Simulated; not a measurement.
## Sr2C (model cell, started as antifluorite), mode at q = (0, -0.5, -0.5) of 39.5i cm⁻¹, pattern of space group no. 137: energy from the parent against largest atomic shift, fitted and tested on a withheld row

System: Sr2C (model cell, started as antifluorite), mode at q = (0, -0.5, -0.5) of 39.5i cm⁻¹, pattern of space group no. 137, 2 C and 4 Sr in the cell. Cell as run: a = 4.679, b = 4.679, c = 6.617 Å, angles 90.0, 90.0, 90.0°, 6 atoms. From the study “Sr2C (model cell, started as antifluorite): a soft mode frozen in”.

Method: DFT PBEsol, scalar-relativistic, plane waves, PAW. Settings shared by all rows: cutoff 420 eV, Methfessel-Paxton occupations, smearing width 0.2 eV. Each path keeps the symmetry of its pattern, so a lower phase may lie along a pattern not tried. The starting cell was built on a prototype and not taken from a measurement, so the phase need not exist.

Computed values, one withheld:

```tsv
largest atomic shift (Å)	energy from the parent (meV/atom)
0	0.00
0.04	-0.28
0.08	?
0.14	-3.14
0.22	-6.80
0.32	-10.46
0.45	-5.32
0.6	29.69
```

**Question.** Choose a law, fit it, and give the withheld energy from the parent (largest atomic shift = 0.08 Å).

**Law.** Measured from the parent, where it is zero, the energy is expanded in even powers of the amplitude, as for a mode whose two signs are alike. In symbols, E = c2 u² + c4 u⁴ + c6 u⁶, with energy from the parent in meV/atom.

**Fit.** Least squares on 6 rows gives c2 = -180.971, c4 = 802.846 and c6 = -197.283.

```tsv
largest atomic shift (Å)	computed	fit	computed − fit
0.04	-0.28	-0.287	0.007
0.14	-3.14	-3.240	0.100
0.22	-6.80	-6.901	0.101
0.32	-10.46	-10.325	-0.135
0.45	-5.32	-5.363	0.043
0.6	29.69	29.695	-0.005
```

The quadratic term is negative, so the parent is unstable along this mode; the fit's minimum lies at u = 0.343 Å, 10.5 meV/atom down.

**Prediction.** At largest atomic shift = 0.08 Å the law predicts -1.125 meV/atom. The computed value is -1.08 meV/atom, 0.045 above the prediction. The row lies between fitted rows, so this is an interpolation. The miss is smaller than the rms residual of the fit, 0.082.

Measured cost of this study's runs, whether or not they are used above (PBEsol, Sr2C, cutoff 420 eV), all on 4 threads of Arm Neoverse V2, shared host:

| run | atoms | k-mesh | q-mesh | runs | wall time |
| --- | --- | --- | --- | --- | --- |
| SCF | 3 | 6×6×6 | – | 1 | 0.38 s |
| cell relaxation | 3 | 6×6×6 | – | 1 | 2.3 s |
| cell relaxation | 3 | 12×12×12 | – | 2 | 2.7 to 4.6 s each |
| DFPT phonons | 3 | 12×12×12 | – | 1 | 12 s |
| DFPT phonons | 3 | 12×12×12 | 4×4×4 | 1 | 6.1 min |
| SCF | 6 | 8×8×6 | – | 8 | 3 to 3.4 s each |

[Logs are printed without paths, hosts, clocks, repeated set-up lines and the standing remarks that a program may print on its own settings, such as how far it seeks lower states.]

[Hosts, paths, dates, database ids (printed as entryN), source tags and the programs' standing remarks are cut or masked in the printed files.]
